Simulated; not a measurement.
# Alpha-Ga2Se3 ferroelectric layer monolayer in a perpendicular field

What dipole does a perpendicular field induce in the alpha-Ga2Se3 ferroelectric layer monolayer, and does the gap follow? A positive field points along +c.

Main program and level: unnamed code; plane-wave DFT, PBE-D3(BJ), built-in PAW.

### 1. The starting structure

The cell holds 5 atoms: 3 Se and 2 Ga. Cell: a = 3.840 Å, b = 3.840 Å, c = 24.570 Å, α = 90.0°, β = 90.0°, γ = 120.0°. Vacuum lies along c.

### 2. Relaxing the slab

The starting cell is a guess, so the in-plane lattice and the atoms are relaxed first, with the slab cut off from its images along the normal. The program lengthens the vector along the normal by itself, so c and the volume that it reports differ from the typed ones.

input.yaml

```yaml
crystal:
  lattice:
    - [3.84, 0.0, 0.0]
    - [-1.92, 3.3255375505, 0.0]
    - [0.0, 0.0, 24.5701484442]
  atoms:
    - { symbol: Se, position: [0.0, 0.0, 0.3662981532] }
    - { symbol: Ga, position: [0.3333333333, 0.6666666667, 0.4167462015] }
    - { symbol: Se, position: [0.3333333333, 0.6666666667, 0.5152397049] }
    - { symbol: Ga, position: [0.6666666667, 0.3333333333, 0.5828271033] }
    - { symbol: Se, position: [0.0, 0.0, 0.6337018468] }
  periodic: [true, true, false]
kpoints:
  mp_grid: { grid: [12, 12, 1] }
hamiltonian:
  xc: pbe
  dispersion: d3bj
scf:
  occupations: { method: fermi_dirac, width: 0.05 }
  convergence: { dr2_threshold: 1.0e-09 }
relax:
  f_tol: 0.004
  max_steps: 90
  cell: {}
output:
  write_potential: true
  write_density: true
  volumetric_format: npy
```

Started as:

```sh
dft run input.yaml --threads 4 --pin off --max-ram 6144MiB --backend cpu --events-out ev --progress --plain --runs-dir out
```

Numbers of over 12 decimals in the logs are rounded to 6 here.

Log:

```text
Warning: crystal.periodic: the lattice vector that does not repeat stood 0.000° off the slab's normal, 24.570 Å along it as the deck builds it. The run solves the slab on a vector along the normal, 36.940 Å long, with every atom where it was (on the deck's vector they left 18.00 Å outside them, and the widest stretch free of ions among them is 2.42 Å). A fractional position that the run reports is one of the run's ce [...]
Warning: relax.cell: scf.convergence.dr2_threshold = 1e-9 eV is looser than the 1.82103044265e-10 eV advised for a relaxation that steers and ends on the stress (1e-10 eV for each atom of the cell: 5, times the square of relax.cell.stress_2d_tol = 0.05 N/m over 16.6 Å (the atoms' height at the walk's start and 5 Å past either face), 3.017e-2 GPa, over a crystal's default 0.05). What an SCF threshold leaves in a stress goes as its square root, and in the free energy as the threshold itself, and one threshold admits the most on a small cell: [figures from the program's tests cut] Set scf.convergence.dr2_threshold to 1.82103044265e-10 eV or tighter. [rest of the remark cut]
crystal.periodic: the lattice vector that does not repeat stood 0.000° off the slab's normal, 24.570 Å along it as the deck builds it. The run solves the slab on a vector along the normal, 36.940 Å long, with every atom where it was (on the deck's vector they left 18.00 Å outside them, and the widest stretch free of ions among them is 2.42 Å). A fractional position that the run reports is one of the run's cell, which [...]
Engine: dft, aarch64-unknown-linux-gnu
Pseudopotentials: kind: paw
Pseudopotential: Se, paw, valence charge 16, recommended cutoff 420 eV (normal), Se.paw
Pseudopotential: Ga, paw, valence charge 13, recommended cutoff 420 eV (normal), Ga.paw
Functional definition: PBE
  parameter kappa = 0.804
  parameter beta = 0.066725
  exchange = pbe_x(kappa = kappa, mu = beta*pi^2/3)
  correlation = pbe_c(beta = beta)
Crystal: 5 atoms, lattice volume = 471.730 Å³
Basis set: ecut = 420 eV, 9147 PW (Γ), exchange–correlation on 54×54×500 points (8 copies of the dense FFT grid, shifted against one another)
Bands: 45, of which v1, the nominal top of the filled ones, is band 37 counted from 1 (36 counted from 0)
Symmetry: 6 space group operations
Space group: P3m1 (ITA 156), of the structure as read, at distance tolerance 7.8e-5 Å
k-points: 19 of 144 (time reversal used)
Non-local potential: Se, projectors of the file, l = 0: 2, l = 1: 2, l = 2: 3, l = 3: 1
Non-local potential: Ga, projectors of the file, l = 0: 2, l = 1: 2, l = 2: 3, l = 3: 1
PAW form: soft (Blöchl's): semilocal exchange-correlation on the pseudo side does not see the compensation charge
PAW one-centre angular grid: Se, 590 points (default); XC on 64 Gauss nodes
PAW one-centre angular grid: Ga, 590 points (default); XC on 64 Gauss nodes
Initial density: superposition of atomic densities (neutral atoms: chi_scale 0, normalization atom), corrected by the library's trained network
Initial wavefunctions: pseudopotential atomic-orbital guess
Functional: x = pbe(κ = 0.804, μ = 0.219515), c = pbe(β = 0.066725)
SCF iter   1: F=—  HF=-23977.003513 eV  |F-HF|=—  |Δ(HF+E_count)|=         —  Δρ=1.43e-3  dr2=1.70e-1  ethr=1.77e-3  ⟨swp⟩=10.8  Hψ=4168  notcnv=0  defer=15
preconditioner: auto → Resta (q_TF=auto, 2.004 Å⁻¹)  ε∞=1.6  [insulator: Δε(μ)=1.099 eV  Ē_g=14.083 eV  σ=0.050 eV  W_gap=1.00  n_scr=64 (ndim 8)  ℏωp=11.3 eV  f_vac=0.728  D(μ)=0.00/eV (n_scr^D=0)  ε∞_Penn≈1.6  vacuum switching on, ρ_ref=1.4e-2 e/Å³]
SCF iter   2: F=—  HF=-23977.081796 eV  |F-HF|=—  |Δ(HF+E_count)|=   7.83e-2  Δρ=3.53e-3  dr2=1.33e0  ethr=2.30e-4  ⟨swp⟩=4.2  Hψ=1749  notcnv=0  defer=48  recentre
SCF iter   3: F=—  HF=-23976.982966 eV  |F-HF|=—  |Δ(HF+E_count)|=   9.88e-2  Δρ=5.03e-4  dr2=1.33e-2  ethr=2.30e-4  ⟨swp⟩=4.1  Hψ=1295  notcnv=0  defer=44
SCF iter   4: F=—  HF=-23976.982377 eV  |F-HF|=—  |Δ(HF+E_count)|=   5.89e-4  Δρ=2.72e-4  dr2=4.82e-4  ethr=1.80e-5  ⟨swp⟩=2.0  Hψ=1099  notcnv=0  defer=42
SCF iter   5: F=—  HF=-23976.982880 eV  |F-HF|=—  |Δ(HF+E_count)|=   5.03e-4  Δρ=1.44e-4  dr2=1.82e-4  ethr=6.52e-7  ⟨swp⟩=3.0  Hψ=1608  notcnv=0  defer=42
SCF iter   6: F=—  HF=-23976.983037 eV  |F-HF|=—  |Δ(HF+E_count)|=   1.57e-4  Δρ=1.66e-4  dr2=1.93e-4  ethr=2.46e-7  ⟨swp⟩=3.1  Hψ=1637  notcnv=0  defer=42
SCF iter   7: F=—  HF=-23976.982977 eV  |F-HF|=—  |Δ(HF+E_count)|=   6.00e-5  Δρ=8.02e-5  dr2=7.94e-5  ethr=2.46e-7  ⟨swp⟩=2.1  Hψ=1214  notcnv=0  defer=42
SCF iter   8: F=—  HF=-23976.982946 eV  |F-HF|=—  |Δ(HF+E_count)|=   3.09e-5  Δρ=2.75e-5  dr2=7.04e-6  ethr=1.07e-7  ⟨swp⟩=2.0  Hψ=1184  notcnv=0  defer=42
SCF iter   9: F=—  HF=-23976.982946 eV  |F-HF|=—  |Δ(HF+E_count)|=   1.97e-7  Δρ=1.00e-5  dr2=6.89e-7  ethr=9.51e-9  ⟨swp⟩=2.8  Hψ=1445  notcnv=0  defer=42
SCF iter  10: F=—  HF=-23976.982926 eV  |F-HF|=—  |Δ(HF+E_count)|=   2.00e-5  Δρ=2.26e-6  dr2=4.31e-8  ethr=9.31e-10  ⟨swp⟩=2.2  Hψ=1432  notcnv=0  defer=42
SCF iter  11: F=—  HF=-23976.982926 eV  |F-HF|=—  |Δ(HF+E_count)|=   1.27e-8  Δρ=6.81e-7  dr2=9.74e-9  ethr=5.82e-11  ⟨swp⟩=3.1  Hψ=1547  notcnv=0  defer=42
SCF iter  12: F=—  HF=-23976.982926 eV  |F-HF|=—  |Δ(HF+E_count)|=   1.49e-9  Δρ=3.95e-7  dr2=1.01e-8  ethr=1.32e-11  ⟨swp⟩=2.4  Hψ=1189  notcnv=0  defer=42
SCF iter  13: F=-23976.982926 eV  HF=-23976.982926 eV  |F-HF|=1.45e-9  |Δ(HF+E_count)|=  3.78e-10  Δρ=1.51e-7  dr2=3.39e-10  ethr=1.35e-12  ⟨swp⟩=8.9  Hψ=5672  notcnv=0
SCF 1 converged in 13 iterations: F = -23976.982926 eV  dr2 = 3.39e-10
  greatest PAW one-centre occupation: 1.000 electrons in one spin orbital (limit 2), on the Se atom at site 4 (counted from 0), in its partial waves of l = 2
relax step   1: F+E_penalty+E_count = -23976.98292608 eV  Δ(F+E_penalty+E_count) = +0.000e0 eV  max|allowed force component| = 7.779e-1 eV/Å  Δτ_max = 0.0000 Å  P = -2.502 N/m  Ω = 471.730 Å³  fix = [c, alpha, beta]  reactions: c +0.000 N/m  (13 SCF iters, accepted)
Crystal: 5 atoms, lattice volume = 466.821 Å³
Basis set: ecut = 420 eV, 9099 PW (Γ), exchange–correlation on 54×54×500 points (8 copies of the dense FFT grid, shifted against one another)
Initial density: handed on by an earlier stage of this run
Initial wavefunctions: those handed on with the density
iter 1 solved again at ethr=2.41e-4 eV; its pass at ethr=3.10e-3 eV (dr2=1.79e-1 eV) is discarded
SCF iter   1: F=—  HF=-23977.089383 eV  |F-HF|=—  |Δ(HF+E_count)|=         —  Δρ=5.82e-3  dr2=1.80e-1  ethr=2.41e-4  ⟨swp⟩=3.4  Hψ=4295  notcnv=0
[...]
SCF iter   2: F=—  HF=-23977.095847 eV  |F-HF|=—  |Δ(HF+E_count)|=   4.25e-3  Δρ=1.26e-3  dr2=7.59e-2  ethr=2.58e-5  ⟨swp⟩=3.9  Hψ=1616  notcnv=0  defer=10  recentre
SCF iter   3: F=—  HF=-23977.090152 eV  |F-HF|=—  |Δ(HF+E_count)|=   5.70e-3  Δρ=1.26e-3  dr2=9.77e-3  ethr=2.58e-5  ⟨swp⟩=3.4  Hψ=1265  notcnv=0  defer=39
SCF iter   4: F=—  HF=-23977.089286 eV  |F-HF|=—  |Δ(HF+E_count)|=   8.66e-4  Δρ=7.46e-4  dr2=1.17e-3  ethr=1.32e-5  ⟨swp⟩=2.3  Hψ=1085  notcnv=0  defer=40
SCF iter   5: F=—  HF=-23977.089246 eV  |F-HF|=—  |Δ(HF+E_count)|=   3.97e-5  Δρ=1.05e-4  dr2=4.38e-5  ethr=1.59e-6  ⟨swp⟩=2.9  Hψ=1336  notcnv=0  defer=40
SCF iter   6: F=—  HF=-23977.089243 eV  |F-HF|=—  |Δ(HF+E_count)|=   3.84e-6  Δρ=3.34e-5  dr2=4.87e-6  ethr=5.91e-8  ⟨swp⟩=2.9  Hψ=1594  notcnv=0  defer=40
SCF iter   7: F=—  HF=-23977.089224 eV  |F-HF|=—  |Δ(HF+E_count)|=   1.84e-5  Δρ=1.18e-5  dr2=4.95e-7  ethr=6.58e-9  ⟨swp⟩=2.8  Hψ=1519  notcnv=0  defer=40
SCF iter   8: F=—  HF=-23977.089224 eV  |F-HF|=—  |Δ(HF+E_count)|=   1.10e-7  Δρ=5.24e-6  dr2=7.75e-8  ethr=6.68e-10  ⟨swp⟩=2.6  Hψ=1458  notcnv=0  defer=40
SCF iter   9: F=—  HF=-23977.089224 eV  |F-HF|=—  |Δ(HF+E_count)|=   3.02e-8  Δρ=1.36e-6  dr2=6.96e-9  ethr=1.05e-10  ⟨swp⟩=2.7  Hψ=1490  notcnv=0  defer=40
SCF iter  10: F=-23977.089224 eV  HF=-23977.089224 eV  |F-HF|=1.58e-9  |Δ(HF+E_count)|=   6.41e-9  Δρ=3.69e-7  dr2=5.42e-10  ethr=1.35e-12  ⟨swp⟩=8.5  Hψ=6438  notcnv=0
SCF 3 converged in 10 iterations: F = -23977.089224 eV  dr2 = 5.42e-10
relax step   3: F+E_penalty+E_count = -23977.08922444 eV  Δ(F+E_penalty+E_count) = -1.946e-2 eV  max|allowed force component| = 1.430e-1 eV/Å  Δτ_max = 0.0621 Å  P = -0.285 N/m  Ω = 461.938 Å³  energy of the carried Pulay correction = +4.210e-4 eV  fix = [c, alpha, beta]  reactions: c -0.000 N/m  (10 SCF iters, accepted)
[...]
relax step   4: F+E_penalty+E_count = -23977.09069039 eV  Δ(F+E_penalty+E_count) = -1.466e-3 eV  max|allowed force component| = 5.661e-2 eV/Å  Δτ_max = 0.0047 Å  P = -0.107 N/m  Ω = 460.489 Å³  energy of the carried Pulay correction = +4.841e-4 eV  fix = [c, alpha, beta]  reactions: c -0.000 N/m  (8 SCF iters, accepted)
[...]
relax step   5: F+E_penalty+E_count = -23977.09096751 eV  Δ(F+E_penalty+E_count) = -2.771e-4 eV  max|allowed force component| = 2.769e-3 eV/Å  Δτ_max = 0.0038 Å  P = -0.009 N/m  Ω = 459.854 Å³  energy of the carried Pulay correction = +5.118e-4 eV  fix = [c, alpha, beta]  reactions: c -0.000 N/m  (8 SCF iters, accepted)
Initial wavefunctions: pseudopotential atomic-orbital guess (no wavefunctions were taken with the density)
iter 1 solved again at ethr=5.59e-7 eV; its pass at ethr=3.10e-3 eV (dr2=4.14e-4 eV) is discarded
SCF iter   1: F=—  HF=-23977.090446 eV  |F-HF|=—  |Δ(HF+E_count)|=         —  Δρ=1.26e-5  dr2=2.29e-7  ethr=5.59e-7  ⟨swp⟩=4.8  Hψ=7260  notcnv=0
eigensolver tolerance schedule: the retry pair's looser diagonalisation over-reported the residual by 1801.57 of it (diagonalisation noise at 0.48 of the residual, at the tolerance the schedule requests for it); recorded, not acted on — ethr = c·dr2/N_el stays at c = 1.0e-1
preconditioner: auto → Resta (q_TF=auto, 2.012 Å⁻¹)  ε∞=1.6  [insulator: Δε(μ)=1.041 eV  Ē_g=14.282 eV  σ=0.050 eV  W_gap=1.00  n_scr=64 (ndim 8)  ℏωp=11.5 eV  f_vac=0.734  D(μ)=0.00/eV (n_scr^D=0)  ε∞_Penn≈1.6  vacuum switching on, ρ_ref=1.5e-2 e/Å³]
SCF iter   2: F=—  HF=-23977.090420 eV  |F-HF|=—  |Δ(HF+E_count)|=   2.65e-5  Δρ=1.20e-5  dr2=2.88e-7  ethr=3.10e-10  ⟨swp⟩=4.1  Hψ=2511  notcnv=0
SCF iter   3: F=—  HF=-23977.090420 eV  |F-HF|=—  |Δ(HF+E_count)|=   6.77e-8  Δρ=2.19e-6  dr2=8.70e-8  ethr=3.10e-10  ⟨swp⟩=2.0  Hψ=1273  notcnv=0
SCF iter   4: F=—  HF=-23977.090420 eV  |F-HF|=—  |Δ(HF+E_count)|=   2.35e-8  Δρ=2.31e-6  dr2=5.12e-7  ethr=1.18e-10  ⟨swp⟩=3.0  Hψ=1436  notcnv=0  recentre
SCF iter   5: F=—  HF=-23977.090420 eV  |F-HF|=—  |Δ(HF+E_count)|=   4.36e-8  Δρ=5.59e-7  dr2=5.04e-9  ethr=1.18e-10  ⟨swp⟩=2.1  Hψ=996  notcnv=0
SCF iter   6: F=-23977.090420 eV  HF=-23977.090420 eV  |F-HF|=4.29e-10  |Δ(HF+E_count)|=  5.97e-10  Δρ=1.99e-7  dr2=1.16e-10  ethr=1.35e-12  ⟨swp⟩=11.3  Hψ=6988  notcnv=0
SCF 6 converged in 6 iterations: F = -23977.090420 eV  dr2 = 1.16e-10
relax step   6: F+E_penalty+E_count = -23977.09042001 eV  Δ(F+E_penalty+E_count) = +5.475e-4 eV  max|allowed force component| = 2.761e-3 eV/Å  Δτ_max = 0.0000 Å  P = -0.007 N/m  Ω = 459.854 Å³  fix = [c, alpha, beta]  reactions: c -0.000 N/m  stress off target by 6.96e-3 N/m on what of the cell is left free  SCF on the basis re-selected at this cell (its energy is not comparable with the rows above)  (6 SCF iters)
basis re-selected at this cell: Δ(F+E_penalty+E_count) = +5.475e-4 eV, ΔP = +0.002 N/m vs the last step (what re-selecting the basis moved, of the pressure what is left beyond the Pulay correction that the steps carried, after the strain that the cell walked since its last selection, with what the two solves' SCF thresholds leave and, on support functions, any second-order correction that the steps lacked; it is no m [...]
SCF converged after 6 iterations
Free energy (F): -23977.090420 eV
Harris-Foulkes:  -23977.090420 eV  (|F-HF|=4.29e-10)
Internal energy: -23977.090418 eV  (E = F + TS)
E sigma→0 (E₀):  -23977.090419 eV
Entropy (-TS):   -0.000002 eV (-0.000 meV/atom)
Fermi energy:    -4.853894 eV
--- Per-component energies (eV) ---
  E_band       = -2243.456032
  E_kinetic    = 586.318279
  E_local      = -267435.648489  (includes V_loc(G=0)·N_el)
  E_nonlocal   = -934.065697
  E_hartree    = 133061.132301
  E_xc         = -449.362124
  E_vxc        = -408.727444  (∫ρ·V_xc dr)
  E_paw        = -9716.197741  (= ΣΔE_a)
  E_vpaw       = -173.593753  (= ΣTr[D̂ρ^β])
  E_aug_tail   = -0.002017  (compensation charges beyond the density's cutoff)
  E_ewald      = 120912.025013
  E_disp       = -1.289942  (pairwise vdW)
  E_smearing   = -0.000002  (= −TS)
  E_closure    = -0.000000  (closes the sum)
  Σ components = -23977.090420   (vs F -23977.090420, Δ=0.00e0)
--- Forces (eV/Å), atoms counted from 1 ---
  atom   1  Se    -0.00000000     0.00000000    -0.00133706
  atom   2  Ga     0.00000000     0.00000000     0.00080862
  atom   3  Se    -0.00000000    -0.00000000     0.00208625
  atom   4  Ga     0.00000000     0.00000000    -0.00276146
  atom   5  Se     0.00000000     0.00000000     0.00120370
  max |Σ_I F_I| component: 5.68e-8 eV/Å
--- 2D stress c σ (N/m, compression-positive) ---
       -0.006961      -0.000000       0.000000
       -0.000000      -0.006961      -0.000000
        0.000000      -0.000000      -0.000000
  P = ½ c Tr σ = -0.0070 N/m
--- Band table (eV; the first three rows and the last of 19) ---
  k-point 0: bands = [... 33 lower, -5.7664, -5.7664, -5.6290, -5.6290, -4.3843, -3.3757, -1.7054, -1.0200, ... 4 higher]
  k-point 1: bands = [... 33 lower, -6.3991, -6.0724, -5.8465, -5.4712, -3.9344, -2.9690, -1.4287, -1.2404, ... 4 higher]
  k-point 2: bands = [... 33 lower, -6.7698, -6.5037, -6.3439, -5.4257, -3.4383, -2.6916, -1.7035, -0.8525, ... 4 higher]
  k-point 18: bands = [... 33 lower, -8.2739, -7.9019, -7.4739, -5.9686, -3.4720, -2.9217, -1.2951, -0.4147, ... 4 higher]
  the weakly bound empty levels are not read free of the cell's end (no_gap_told)
--- Relaxed structure (5 steps of the walk, 5 accepted, 1 SCFs on fresh bases) ---
  F+E_penalty+E_count = -23977.09042001 eV   max|allowed force component| = 2.761e-3 eV/Å   (the final SCF, on the basis selected at the relaxed cell)
  cell:  # Å, volume = 459.8536 Å³
    - [3.791354, 0.0, 0]
    - [-1.895677, 3.283409, 0]
    - [0, 0, 36.940297]
  atoms:
    - { symbol: Se, position: [-4.0708177569804485e-17, -6.29126380627923e-17, 0.247485] }
    - { symbol: Ga, position: [0.333333, 0.666667, 0.278724] }
    - { symbol: Se, position: [0.333333, 0.666667, 0.342120] }
    - { symbol: Ga, position: [0.666667, 0.333333, 0.385205] }
    - { symbol: Se, position: [-4.0708177569804485e-17, -6.29126380627923e-17, 0.419148] }
```

It took 2.4 min on 4 threads of Arm Neoverse N1, shared host; peak memory 0.95 GiB.

The steps of the relaxation:

```csv
step,energy less that of the first step (eV),largest force component (eV/Å),volume (Å³)
1,0.0000,0.7779,471.73
2,-0.0868,0.4481,466.82
3,-0.1063,0.1430,461.94
4,-0.1078,0.0566,460.49
5,-0.1080,0.0028,459.85
6*,-0.1075,0.0028,459.85
```

Relaxation steps marked * repeat the geometry before them on a plane-wave basis chosen anew for their cell, so energy and pressure can jump there.

Forces are held to the 6 operations that the run works with; a distortion that breaks them can't arise in this run.

```csv
cell as run,before,after,change
a (Å),3.840,3.791,-1.3 %
b (Å),3.840,3.791,-1.3 %
```

The atoms that moved most (Å, along periodic axes as changes of fractional coordinates times the final cell, across vacuum about the mean position):

```
atom     dx     dy      dz  length
 Se1  0.000  0.000   0.142   0.142
 Ga4  0.000  0.000  -0.091   0.091
 Se5  0.000  0.000  -0.087   0.087
 Ga2  0.000  0.000   0.057   0.057
 Se3  0.000  0.000  -0.022   0.022
```

The relaxed structure:

```xyz
5
Lattice="3.7914 0.0000 0.0000 -1.8957 3.2834 0.0000 0.0000 0.0000 36.9403" Properties=species:S:1:pos:R:3
Se    0.0000    0.0000    9.1422
Ga    0.0000    2.1889   10.2961
Se    0.0000    2.1889   12.6380
Ga    1.8957    1.0945   14.2296
Se    0.0000    0.0000   15.4835
```

The lattice constant a goes from 3.840 to 3.791 Å.

(Part 1 of 3 ends here.)

[Logs are printed without paths, hosts, clocks, repeated set-up lines and the standing remarks that a program may print on its own settings, such as how far it seeks lower states.]

[Hosts, paths, dates, database ids (printed as entryN), source tags and the programs' standing remarks are cut or masked in the printed files.]

[Maps of the electrostatic potential energy from the program leave out the sawtooth potential of an applied field or a dipole correction, so their vacuum need not be flat; planar profiles and work functions include it.]
